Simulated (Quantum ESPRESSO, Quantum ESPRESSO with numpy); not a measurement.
# GeCl2 (invented, CdI2 type): deformation potentials from strained cells, part 3 of 3

What does a small strain do to the gap and valleys of GeCl2 (invented, CdI2 type)? The cell was relaxed beforehand at this level; its volume lies 15.0 % over that of the starting entry.

Quantum ESPRESSO 7.5; DFT PBEsol, scalar-relativistic, plane waves, GBRV ultrasoft pseudopotentials.

So far. Step 2 (Ground state): At this level the gap is 2.34 eV on the k-mesh of the self-consistent run, which can miss the band edges. Step 3 (Curvature at the band edges): The refined gap is 2.342 eV, within a few meV of the value on the ground-state mesh.

### 15. Strained cell: along z, -1 %

File bands.in:

```
&CONTROL
  verbosity = 'high'
  calculation   = 'bands'
  prefix        = 'x'
  outdir        = './tmp'
  pseudo_dir    = './pseudo'
/
&SYSTEM
  nbnd = 20
  ibrav       = 0
  nat         = 3
  ntyp        = 2
  ecutwfc     = 45.0
  ecutrho     = 270.0
  occupations = 'fixed'
/
&ELECTRONS
  diago_full_acc = .true.
  diago_thr_init = 1.0d-9
  conv_thr         = 1.0d-10
  mixing_beta      = 0.7
  electron_maxstep = 100
/
ATOMIC_SPECIES
 Ge     72.6300  Ge.upf
 Cl     35.4500  Cl.upf
CELL_PARAMETERS angstrom
     3.851353676    0.000000000    0.000000000
    -1.925676838    3.335370122    0.000000000
     0.000000000    0.000000000    6.174266450
ATOMIC_POSITIONS crystal
 Ge     0.000000000   0.000000000   0.000000000
 Cl     0.333333333   0.666666667   0.237576505
 Cl     0.666666667   0.333333333   0.762423495
K_POINTS crystal
 2
   0.000000000  0.000000000  0.500000000 1
   0.333333333  0.333333333  0.500000000 1
```

On the command line:

```sh
$ OMP_NUM_THREADS=1 mpirun -n 4 pw.x -nk 4 -in bands.in > bands.out
```

Log:

```text
[banner, memory and clock lines left out]
Program PWSCF v.7.5

     Atomic positions and unit cell read from directory:
     ./tmp/x.save/

     Message from routine setup:
     using ibrav=0 with symmetry is DISCOURAGED, use correct ibrav instead

     Message from routine divide_et_impera:
     suboptimal parallelization: some nodes have no k-points

     G-vector sticks info

     bravais-lattice index     =            0
     lattice parameter (alat)  =       7.2780  a.u.
     unit-cell volume          =     535.2287 (a.u.)^3
     number of atoms/cell      =            3
[...]
Computing kpt #:     1  of     1 on this pool

     ethr =  1.00E-09,  avg # of iterations = 30.5

     End of band structure calculation

          k = 0.0000 0.0000 0.3119 (  2736 PWs)   bands (ev):

   -20.9909 -20.9909 -20.9899 -20.9846 -20.9846 -12.0102 -11.3900  -3.6035
     0.5039   0.8469   0.8469   0.9857   0.9857   2.5841   5.2811   6.8041
     6.8041  11.5698  11.6588  12.1036

          k = 0.3333 0.5774 0.3119 (  2736 PWs)   bands (ev):

   -20.9948 -20.9948 -20.9849 -20.9824 -20.9824 -11.1885 -11.1885  -4.5398
    -1.1949  -1.1949  -0.6905   1.0615   1.0615   2.9548   7.1923   7.1923
     7.8831  11.8244  12.1444  12.1444

     XML data file, pseudopotentials, collected wavefunctions
```

Elapsed: 1.4 s, on 4 MPI ranks of Arm Neoverse V2, shared host; peak memory 0.15 GiB.

From the highest filled level of the list; bands 1 to 14 are filled. Levels at the listed points:

| k1 | k2 | k3 | band 12 (eV) | band 13 (eV) | band 14 (eV) | band 15 (eV) | band 16 (eV) | band 17 (eV) |
| --- | --- | --- | --- | --- | --- | --- | --- | --- |
| 0 | 0 | 0.5 | -1.969 | -1.969 | -0.3708 | 2.326 | 3.849 | 3.849 |
| 0.3333 | 0.3333 | 0.5 | -1.893 | -1.893 | 0 | 4.237 | 4.237 | 4.928 |

### 16. Deformation potentials

Levels of different cells share no zero. Differences between bands need none; single edges are taken against the potential at the nuclei and a deep semicore band.

This step: DFT PBEsol, scalar-relativistic, plane waves, GBRV ultrasoft pseudopotentials (Quantum ESPRESSO with numpy post-processing).

This step gave:

```yaml
modulus_for_uniform_scaling_voigt: 13.2 GPa
conduction_volume_potential: -1.62 eV, from the deepest semicore band
valence_volume_potential: 0.24 eV, from the deepest semicore band
longitudinal_constants: 41.7, 41.7, 4.4 GPa, along x, y and z of the run's Cartesian frame, ions relaxed
effective_acoustic_potentials: 1.95, 1.07 eV, electrons and holes, as the scattering model takes them: the volume part, with a shear part where a uniaxial potential or b and d were obtained; below cubic symmetry the r.m.s. over the strain directions that were run, each counted once
bulk_modulus: 4.1 GPa
volume_deformation_potential_of_the_gap: -1.86 eV, dE_gap/dlnV
pressure_coefficient_of_the_gap: -261.6 meV/GPa
```

Central differences at +-0.01; hydro per unit volume strain; mean over a degenerate set; potential at the nuclei: smooth potential under a Gaussian of 0.2 Å, mean over atoms; neither reference gives absolute potentials. Deformation, by row:

| strain | band | point | kx (Å⁻¹) | ky (Å⁻¹) | kz (Å⁻¹) | dE/d(strain), from the electrostatic potential at the nuclei (eV) | the same from the deepest semicore band (eV) | lowest branch less the mean (eV) | highest branch less the mean (eV) |
| --- | --- | --- | --- | --- | --- | --- | --- | --- | --- |
| hydro | conduction | A | 0 | 0 | -0.504 | -2.678 | -1.62 | - | - |
| hydro | valence | H | 0.544 | -0.942 | -0.504 | -0.818 | 0.24 | - | - |
| xx | conduction | A | 0 | 0 | -0.504 | -4.176 | -2.731 | - | - |
| xx | valence | H | 0.544 | -0.942 | -0.504 | -0.464 | 0.98 | - | - |
| zz | conduction | A | 0 | 0 | -0.504 | 0.252 | 0.402 | - | - |
| zz | valence | H | 0.544 | -0.942 | -0.504 | -1.294 | -1.144 | - | - |

One per cent more volume, by uniform scaling, moves the gap of 2.34 eV by -19 meV.

### 17. Summary of results

```
modulus for uniform scaling (Voigt)     : 13.2 GPa
conduction volume potential             : -1.62 eV, from the deepest semicore band
valence volume potential                : 0.24 eV, from the deepest semicore band
longitudinal constants                  : 41.7, 41.7, 4.4 GPa, along x, y and z of the run's Cartesian frame, ions relaxed
effective acoustic potentials           : 1.95, 1.07 eV, electrons and holes, as the scattering model takes them: the volume part, with a shear part where a uniaxial potential or b and d were obtained; below cubic symmetry the r.m.s. over the strain directions that were run, each counted once
bulk modulus                            : 4.1 GPa
volume deformation potential of the gap : -1.86 eV, dE_gap/dlnV
pressure coefficient of the gap         : -261.6 meV/GPa
```

The gap changes by -1.86 eV per unit of uniform volume strain, and by -262 meV per GPa of hydrostatic pressure. Uniform shrinking of the cell opens the gap. Pressure strains the axes unevenly, the soft one most, so the pressure coefficient follows from the strain along each axis and is not the volume potential over the bulk modulus. Differences between bands need no reference. Shifts of a single edge depend on the reference, and neither one used here is absolute. Spin–orbit coupling is left out, which can shift and split bands of the heavier elements. The structure was built on a prototype and is not known to exist; its stability against other structures was not tested. If the crystal is layered, the relaxed spacing and all that follows from it lack the dispersion forces that bind the layers. Below cubic symmetry pressure strains the axes unequally, so the pressure coefficient is built from the potentials along the axes and differs from −a/B.

[Launcher and loader lines and one remark on files are left out of these logs.]

[Logs are printed without paths, hosts, clocks, repeated set-up lines and the standing remarks that a program may print on its own settings, such as how far it seeks lower states.]

[Hosts, paths, dates, database ids (printed as entryN), source tags and the programs' standing remarks are cut or masked in the printed files.]
